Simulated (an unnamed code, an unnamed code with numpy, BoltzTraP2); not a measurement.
# Band extrema and thermoelectric coefficients of CsKF2 (invented, CuAu-ordered zincblende type), part 2 of 3

Aim: where do the bands of CsKF2 (invented, CuAu-ordered zincblende type) have their extrema, how heavy are electrons and holes, and what Seebeck coefficient follows?

unnamed code; DFT PBE, scalar-relativistic, plane waves, PAW.

So far, gap on the ground-state mesh (eV): step 2 (a first look on a coarse mesh) 4.42; step 3 (relaxing cell and atoms, k-mesh 6×6×4, smearing width 0.02 eV) 4.54. The relaxed cell has a = 4.447, c = 6.296 Å (conventional setting).

### 5. Bands over the whole zone

A mesh of 14×14×10 points at fixed density shows where the extrema lie and feeds the interpolation.

The input, input.yaml:

```yaml
crystal:
  lattice:
    - [4.4466862271, 0.0, 0.0]
    - [0.0, 4.4466862271, 0.0]
    - [0.0, 0.0, 6.2961968927]
  atoms:
    - { symbol: K, position: [0.0, 0.0, 0.0] }
    - { symbol: Cs, position: [0.5, 0.5, 0.5] }
    - { symbol: F, position: [0.0, 0.5, 0.2180786511] }
    - { symbol: F, position: [0.5, 0.0, 0.7819213489] }
kpoints:
  mp_grid: { grid: [6, 6, 4] }
  band_path:
    path:
      - [[0.0, 0.0, 0.0], [0.0, 0.5, 0.0], [0.5, 0.5, 0.0], [0.0, 0.0, 0.0], [0.0, 0.0, 0.5], [0.0, 0.5, 0.5], [0.5, 0.5, 0.5], [0.0, 0.0, 0.5]]
      - [[0.0, 0.5, 0.0], [0.0, 0.5, 0.5]]
      - [[0.5, 0.5, 0.0], [0.5, 0.5, 0.5]]
    npoints: 8
hamiltonian:
  xc: pbe
scf:
  occupations: { method: gaussian, width: 0.01 }
  n_extra_bands: 10
output:
  eigenvalues: true
  boltztrap: { nscf_kmesh: [14, 14, 10] }
checkpoint:
  read: start.run
  write: ck
  compress: false
  write_wavefunctions: false
  write_every: 100000
```

The run is started by

```console
$ dft run input.yaml --threads 2 --pin off --max-ram 5120MiB --backend cpu --events-out ev --progress --plain --runs-dir out
```

Numbers of over 12 decimals in the logs are rounded to 6 here.

What it wrote:

```text
Warning: checkpoint.read: basis.xc_grid differs: saved 2, current 1 (points along each axis for each point of the dense box; where the key is left out runs that use forces, runs that use the stress, dielectric runs by a finite field, finite-displacement phonons, runs of phonons.displacement_patterns under a GGA or a meta-GGA, phonons by method: dfpt, dielectric runs by the response, runs on support functions, runs on [...]
[...]
Crystal: 4 atoms, lattice volume = 124.495 Å³
Basis set: ecut = 420 eV, 2477 PW (Γ)
Bands: 26, of which v1, the nominal top of the filled ones, is band 16 counted from 1 (15 counted from 0)
Symmetry: 8 space group operations
[...]
k-points: 30 of 144 (time reversal used)
[...]
SCF iter   3: F=-8830.128488 eV  HF=-8830.128488 eV  |F-HF|=2.17e-9  |Δ(HF+E_count)|=   6.11e-9  Δρ=5.53e-7  dr2=3.72e-10  ethr=3.92e-12  ⟨swp⟩=1.0  Hψ=2019  notcnv=0
SCF 1 converged in 3 iterations: F = -8830.128488 eV  dr2 = 3.72e-10
[...]
NSCF: frozen V_eff on 75 k-points
[...]
SCF converged after 3 iterations
Free energy (F): -8830.128488 eV
[...]
Internal energy: -8830.128488 eV  (E = F + TS)
E sigma→0 (E₀):  -8830.128488 eV
Fermi energy:    2.656088 eV
[...]
--- Band table (eV; the first three rows and the last of 30) ---
  k-point 0: bands = [... 12 lower, -0.1589, -0.1153, 0.1414, 0.1414, 4.9284, 7.1993, 7.3473, 10.3674, ... 6 higher]
  k-point 1: bands = [... 12 lower, -0.1345, -0.1345, 0.1153, 0.1153, 5.2901, 7.0716, 7.5663, 9.4956, ... 6 higher]
  k-point 2: bands = [... 12 lower, -0.1039, -0.1039, 0.0822, 0.0822, 5.8961, 6.6448, 8.1625, 8.4492, ... 6 higher]
  k-point 29: bands = [... 12 lower, -0.0808, 0.1518, 0.1518, 0.2447, 6.7164, 7.5706, 7.5706, 8.7606, ... 6 higher]
```

Elapsed: 35 s, on 2 threads of Arm Neoverse V2, shared host; peak memory 0.56 GiB.

This step gave:

* free energy: -8830.1285 eV
* direct gap on the ground-state mesh: 4.787 eV

The electronic bands at the labelled points (eV, zero at the Fermi level of the run; v1 is the highest filled band, c1 the lowest empty one):

```csv
point,v4,v3,v2,v1,c1,c2,c3,c4
Γ,-2.81,-2.77,-2.52,-2.52,2.27,4.54,4.69,7.71
halfway,-2.79,-2.68,-2.56,-2.54,3.03,4.80,4.95,6.79
X,-2.74,-2.62,-2.58,-2.56,4.22,4.59,5.65,5.88
halfway,-2.72,-2.61,-2.55,-2.38,4.32,4.76,5.07,5.54
M,-2.70,-2.52,-2.52,-2.27,3.91,5.01,5.01,5.43
halfway,-2.74,-2.63,-2.62,-2.44,3.67,4.95,4.99,5.73
Γ,-2.81,-2.77,-2.52,-2.52,2.27,4.54,4.69,7.71
halfway,-2.79,-2.79,-2.54,-2.54,2.63,4.42,4.91,6.84
Z,-2.76,-2.76,-2.57,-2.57,3.24,3.99,5.51,5.79
halfway,-2.76,-2.75,-2.60,-2.54,3.84,4.18,5.98,6.02
R,-2.75,-2.63,-2.61,-2.51,4.42,4.60,5.82,6.18
halfway,-2.75,-2.59,-2.55,-2.46,4.55,4.76,4.90,6.42
A,-2.74,-2.50,-2.50,-2.41,4.06,4.92,4.92,6.10
halfway,-2.76,-2.70,-2.56,-2.51,4.28,4.39,5.58,6.54
Z,-2.76,-2.76,-2.57,-2.57,3.24,3.99,5.51,5.79
jump to X,-2.74,-2.62,-2.58,-2.56,4.22,4.59,5.65,5.88
halfway,-2.75,-2.63,-2.58,-2.54,4.40,4.51,5.79,5.80
R,-2.75,-2.63,-2.61,-2.51,4.42,4.60,5.82,6.18
jump to M,-2.70,-2.52,-2.52,-2.27,3.91,5.01,5.01,5.43
halfway,-2.74,-2.51,-2.51,-2.33,3.98,4.96,4.96,5.69
A,-2.74,-2.50,-2.50,-2.41,4.06,4.92,4.92,6.10
```

On this path the gap is indirect, 4.54 eV, with the valence top at M and the conduction bottom at Γ. The least direct gap is 4.79 eV.

### 6. Curvature at the band edges

The curvature is taken from levels at small steps around each extremum, in 13 directions and at two step lengths.

input.yaml, the sections that differ from step 5:

```yaml
kpoints:
  mp_grid: { grid: [6, 6, 4] }
output:
  eigenvalues: true
  eigenstates:
    kpoints:
      - [0.0, 0.0, 0.0]
      - [0.005661697, 0.0, 0.0]
      - [0.0, 0.005661697, 0.0]
      - [0.0, 0.0, 0.008016567]
      - [0.004003424, 0.004003424, 0.0]
      - [0.004003424, -0.004003424, 0.0]
      - [0.004003424, 0.0, 0.005668569]
      - [0.004003424, 0.0, -0.005668569]
      [... 98 more points cut here ...]
# crystal, hamiltonian, scf, checkpoint: as in step 5
```

What it wrote:

```text
[...]
Crystal: 4 atoms, lattice volume = 124.495 Å³
Basis set: ecut = 420 eV, 2477 PW (Γ)
Bands: 26, of which v1, the nominal top of the filled ones, is band 16 counted from 1 (15 counted from 0)
Symmetry: 8 space group operations
[...]
k-points: 30 of 144 (time reversal used)
[...]
SCF iter   3: F=-8830.128488 eV  HF=-8830.128488 eV  |F-HF|=2.17e-9  |Δ(HF+E_count)|=   6.11e-9  Δρ=5.53e-7  dr2=3.72e-10  ethr=3.92e-12  ⟨swp⟩=1.0  Hψ=2019  notcnv=0
SCF 1 converged in 3 iterations: F = -8830.128488 eV  dr2 = 3.72e-10
[...]
SCF converged after 3 iterations
Free energy (F): -8830.128488 eV
[...]
Internal energy: -8830.128488 eV  (E = F + TS)
E sigma→0 (E₀):  -8830.128488 eV
Fermi energy:    2.656088 eV
[...]
--- Band table (eV; the first three rows and the last of 30) ---
  k-point 0: bands = [... 12 lower, -0.1589, -0.1153, 0.1414, 0.1414, 4.9284, 7.1993, 7.3473, 10.3674, ... 6 higher]
  k-point 1: bands = [... 12 lower, -0.1345, -0.1345, 0.1153, 0.1153, 5.2901, 7.0716, 7.5663, 9.4956, ... 6 higher]
  k-point 2: bands = [... 12 lower, -0.1039, -0.1039, 0.0822, 0.0822, 5.8961, 6.6448, 8.1625, 8.4492, ... 6 higher]
  k-point 29: bands = [... 12 lower, -0.0808, 0.1518, 0.1518, 0.2447, 6.7164, 7.5706, 7.5706, 8.7606, ... 6 higher]
```

It took 17 s on 2 threads; peak memory 0.43 GiB; 35 s of CPU time.

Numbers from this step:

| Quantity | Value |
| --- | --- |
| gap | 4.545 eV |
| least direct gap at the extrema | 4.787 eV |

Principal masses from central differences at 0.008 and 0.03 1/Å; none where several bands meet, where no mass tensor could be fitted or where the gap at the point is too small for a parabola. Band extrema:

```csv
band,point,k1,k2,k3,valleys in the zone,degeneracy,E - E_VBM (eV),direct gap there (eV),m1 (m_e),m2 (m_e),m3 (m_e),DOS mass of one valley (m_e),conductivity mass (m_e),non-parabolicity (1/eV)
conduction,Γ,0,0,0,1,1,4.545,4.787,0.543,0.543,0.611,0.565,0.564,-
valence,M,-0.5,-0.5,0,1,1,0,6.182,4,4.31,4.31,4.2,4.2,-
```

Cartesian directions of the cell. Directional masses, by row:

```csv
band,point,branch from the edge,offset from the edge (eV),m along 100 (m_e),m along 010 (m_e),m along 001 (m_e),m along 110 (m_e),m along 101 (m_e),m along 011 (m_e),m along 111 (m_e)
conduction,Γ,1,0,0.543,0.543,0.612,0.543,0.575,0.575,0.564
valence,M,1,0,4.31,4.31,3.92,4.27,4.2,4.2,4.19
```

Band alignment, in eV, zero at the valence-band maximum:

```csv
,energy (eV)
conduction Γ,4.54
valence M,0.00
```

The refined gap is 4.545 eV, within a few meV of the value on the ground-state mesh. Spin–orbit coupling is left out, and with these heavy atoms it can move the edges and change the masses.

### 7. Boltzmann transport at constant relaxation time

Boltzmann transport with one relaxation time: doping only moves the chemical potential, and τ drops out of the Seebeck and Hall coefficients.

This step: DFT PBE, scalar-relativistic, plane waves, PAW (unnamed code with numpy post-processing).

This step gave:

| Property | Result |
| --- | --- |
| hole density-of-states mass at 300 K | 4.47 m_e, all valleys |
| electron density-of-states mass at 300 K | 0.571 m_e, all valleys; rough where light |
| gap used | 4.545 eV |

Rigid bands, constant relaxation time; rows that the mesh does not resolve are left out; y agrees with x. Transport, by row, the first 40 of 48 rows:

```csv
T (K),"doping (cm^-3, + holes)",mu - E_VBM (eV),S x (uV/K),S z (uV/K),sigma/tau x (1/(Ω m s)),sigma/tau z (1/(Ω m s)),kappa_e/tau x (W/(m K s)),kappa_e/tau z (W/(m K s)),S² sigma/tau x (W/(m K² s)),S² sigma/tau z (W/(m K² s)),"R_H, B along z (cm³/C)",Lorenz number (1e-8 V²/K²),conductivity mass (m_e),minority/majority carriers,mean S with tau ~ 1/DOS (uV/K)
300,-1.00e21,5.129,-18.2,-16.9,4.31e19,3.64e19,3.14e14,2.64e14,1.42e10,1.04e10,-0.00623,2.43,0.69,1.60e-87,-8.2
300,-3.00e20,4.819,-39,-38.4,1.43e19,1.25e19,1.02e14,8.89e13,2.18e10,1.84e10,-0.0208,2.37,0.618,8.80e-82,-23.6
300,-1.00e20,4.676,-77.2,-76.7,4.95e18,4.36e18,3.31e13,2.91e13,2.95e10,2.57e10,-0.0624,2.23,0.593,6.60e-79,-52
300,-3.00e19,4.595,-146.8,-146.3,1.51e18,1.34e18,9.22e12,8.13e12,3.26e10,2.86e10,-0.208,2.03,0.582,5.10e-77,-110.7
300,-1.00e19,4.551,-228.8,-228.2,5.06e17,4.49e17,2.92e12,2.58e12,2.65e10,2.34e10,-0.626,1.92,0.579,8.40e-76,-186.8
300,-3.00e18,4.514,-327.6,-327,1.52e17,1.35e17,8.58e11,7.59e11,1.63e10,1.44e10,-2.09,1.88,0.577,1.20e-74,-282.9
300,-1.00e18,4.484,-420.7,-420.2,5.08e16,4.51e16,2.84e11,2.51e11,8.99e9,7.96e9,-6.26,1.86,0.577,1.10e-73,-375.3
300,-1.00e17,4.423,-618.5,-617.9,5.08e15,4.51e15,2.83e10,2.50e10,1.94e9,1.72e9,-62.5,1.86,0.576,1.20e-71,-572.7
300,1.00e17,0.2009,879.7,864.9,5.62e14,5.51e14,2.93e9,2.15e9,4.35e8,4.12e8,63.9,1.6,5.05,1.20e-71,816.8
300,1.00e18,0.1414,681.3,666.5,5.62e15,5.51e15,2.93e10,2.15e10,2.61e9,2.45e9,6.39,1.6,5.05,1.20e-73,618.4
300,3.00e18,0.1129,586.7,571.9,1.68e16,1.65e16,8.80e10,6.46e10,5.80e9,5.41e9,2.13,1.6,5.05,1.30e-74,523.9
300,1.00e19,0.0815,483.3,468.3,5.61e16,5.50e16,2.93e11,2.15e11,1.31e10,1.21e10,0.639,1.6,5.06,1.10e-75,420.4
300,3.00e19,0.0524,389.4,374.2,1.68e17,1.64e17,8.80e11,6.43e11,2.54e10,2.30e10,0.213,1.6,5.08,1.20e-76,326.7
300,1.00e20,0.0189,288.5,272.3,5.52e17,5.37e17,2.93e12,2.11e12,4.60e10,3.98e10,0.064,1.62,5.15,1.00e-77,226
300,3.00e20,-0.016,201.5,182.3,1.60e18,1.53e18,8.75e12,6.06e12,6.51e10,5.08e10,0.0214,1.66,5.36,8.80e-79,139.1
300,1.00e21,-0.0664,120.1,89.4,4.78e18,4.18e18,2.76e13,1.67e13,6.89e10,3.34e10,0.00645,1.74,6.15,3.80e-80,55.2
600,-1.00e21,5.124,-36.4,-33.5,4.29e19,3.61e19,6.12e14,5.07e14,5.68e10,4.05e10,-0.00623,2.37,0.694,8.40e-44,-16.4
600,-3.00e20,4.811,-75.7,-74.7,1.42e19,1.24e19,1.89e14,1.64e14,8.13e10,6.89e10,-0.0208,2.22,0.623,1.20e-40,-47.9
600,-1.00e20,4.66,-137.1,-136.3,4.89e18,4.29e18,5.99e13,5.24e13,9.18e10,7.98e10,-0.0624,2.04,0.601,6.70e-39,-100.3
600,-3.00e19,4.56,-225.4,-224.6,1.49e18,1.31e18,1.71e13,1.50e13,7.55e10,6.61e10,-0.208,1.92,0.592,1.50e-37,-182.2
600,-1.00e19,4.492,-315.1,-314.3,4.97e17,4.39e17,5.59e12,4.90e12,4.94e10,4.34e10,-0.625,1.87,0.59,1.70e-36,-269.4
600,-3.00e18,4.425,-417.1,-416.2,1.49e17,1.32e17,1.66e12,1.46e12,2.60e10,2.29e10,-2.08,1.85,0.589,2.10e-35,-370.3
600,-1.00e18,4.367,-511.2,-510.4,4.98e16,4.40e16,5.53e11,4.85e11,1.30e10,1.15e10,-6.25,1.85,0.588,1.90e-34,-464.2
600,-1.00e17,4.248,-709.4,-708.6,4.98e15,4.40e15,5.53e10,4.85e10,2.51e9,2.21e9,-62.5,1.84,0.588,1.90e-32,-662.2
600,1.00e17,0.4722,982.2,940.6,3.73e14,2.91e14,3.04e9,1.34e9,3.60e8,2.57e8,76.6,1.19,8.15,1.90e-32,907.3
600,1.00e18,0.3531,783.8,742.2,3.73e15,2.90e15,3.04e10,1.34e10,2.29e9,1.60e9,7.66,1.19,8.15,1.90e-34,708.9
600,3.00e18,0.2963,689.2,647.5,1.12e16,8.71e15,9.13e10,4.01e10,5.31e9,3.65e9,2.55,1.19,8.16,2.10e-35,614.3
600,1.00e19,0.2339,585.5,543.8,3.73e16,2.90e16,3.04e11,1.33e11,1.28e10,8.57e9,0.766,1.19,8.17,1.90e-36,510.6
600,3.00e19,0.1769,491.1,449.2,1.12e17,8.65e16,9.10e11,3.99e11,2.69e10,1.75e10,0.256,1.2,8.19,2.10e-37,416.1
600,1.00e20,0.1136,388.3,345.9,3.68e17,2.84e17,3.01e12,1.32e12,5.55e10,3.39e10,0.0769,1.2,8.29,1.90e-38,313.1
600,3.00e20,0.0541,296.3,252.3,1.07e18,8.10e17,8.85e12,3.83e12,9.43e10,5.15e10,0.0258,1.21,8.57,2.00e-39,220.3
600,1.00e21,-0.0167,200.8,151.8,3.27e18,2.28e18,2.74e13,1.16e13,1.32e11,5.27e10,0.0079,1.25,9.57,1.50e-40,122.5
900,-1.00e21,5.117,-54.3,-48.8,4.25e19,3.55e19,8.85e14,7.03e14,1.26e11,8.46e10,-0.00624,2.28,0.701,5.30e-29,-25
900,-3.00e20,4.797,-108,-105.9,1.40e19,1.22e19,2.66e14,2.26e14,1.63e11,1.36e11,-0.0208,2.1,0.632,1.10e-26,-71.6
900,-1.00e20,4.631,-180.9,-179.4,4.81e18,4.21e18,8.47e13,7.28e13,1.57e11,1.35e11,-0.0625,1.95,0.612,2.70e-25,-138.1
900,-3.00e19,4.507,-275.5,-274.2,1.46e18,1.28e18,2.47e13,2.13e13,1.11e11,9.63e10,-0.208,1.87,0.604,4.50e-24,-229
900,-1.00e19,4.413,-367.4,-366.1,4.88e17,4.29e17,8.14e12,7.03e12,6.59e10,5.75e10,-0.625,1.84,0.602,4.60e-23,-319.5
900,-3.00e18,4.316,-470.2,-468.9,1.47e17,1.29e17,2.43e12,2.10e12,3.24e10,2.83e10,-2.08,1.83,0.601,5.30e-22,-421.7
900,-1.00e18,4.23,-564.6,-563.2,4.89e16,4.30e16,8.09e11,7.00e11,1.56e10,1.36e10,-6.25,1.83,0.601,4.80e-21,-516
900,-1.00e17,4.051,-762.9,-761.5,4.89e15,4.30e15,8.09e10,6.99e10,2.84e9,2.49e9,-62.5,1.83,0.601,4.90e-19,-714.2
```

Mean of the diagonal. The Seebeck coefficient by p-type doping:

```csv
p-type doping (cm^-3),300 K (μV/K),600 K (μV/K),900 K (μV/K)
1.0e17,875,968,1029
1.0e18,676,770,830
3.0e18,582,675,736
1.0e19,478,572,632
3.0e19,384,477,538
1.0e20,283,374,434
3.0e20,195,282,340
1.0e21,110,184,240
```

The density of states has structure finer than the step of the table below, so its rows give means over 0.25 eV, whole bins alone (the curve runs from -1.5 to 6.02 eV). Peaks (eV: height): -0.500: 58.3, -0.300: 35.3.

Density of states against energy, zero at the valence-band maximum; means over each step:

```csv
energy (eV),density of states (states/eV/cell)
-1.00,0
-0.75,4.60
-0.50,23.6
-0.25,18.6
0.00,1.20
0.25,0
0.50,0
0.75,0
1.00,0
1.25,0
1.50,0
1.75,0
2.00,0
2.25,0
2.50,0
2.75,0
3.00,0
3.25,0
3.50,0
3.75,0
4.00,0
4.25,0
4.50,0.0234
4.75,0.174
5.00,0.293
5.25,0.415
5.50,0.576
5.75,0.682
```

Settings: bands on 14×14×10 points, 1379 star functions (5 a point), sums on 81×81×55; no shift of the gap.

The thermal density-of-states mass of electrons, 0.57 mₑ, agrees with 0.56 mₑ from the curvature and the valley count.

(Continued in part 3 of 3.)

[Launcher and loader lines and one remark on files are left out of these logs.]

[Logs are printed without paths, hosts, clocks, repeated set-up lines and the standing remarks that a program may print on its own settings, such as how far it seeks lower states.]

[Hosts, paths, dates, database ids (printed as entryN), source tags and the programs' standing remarks are cut or masked in the printed files.]
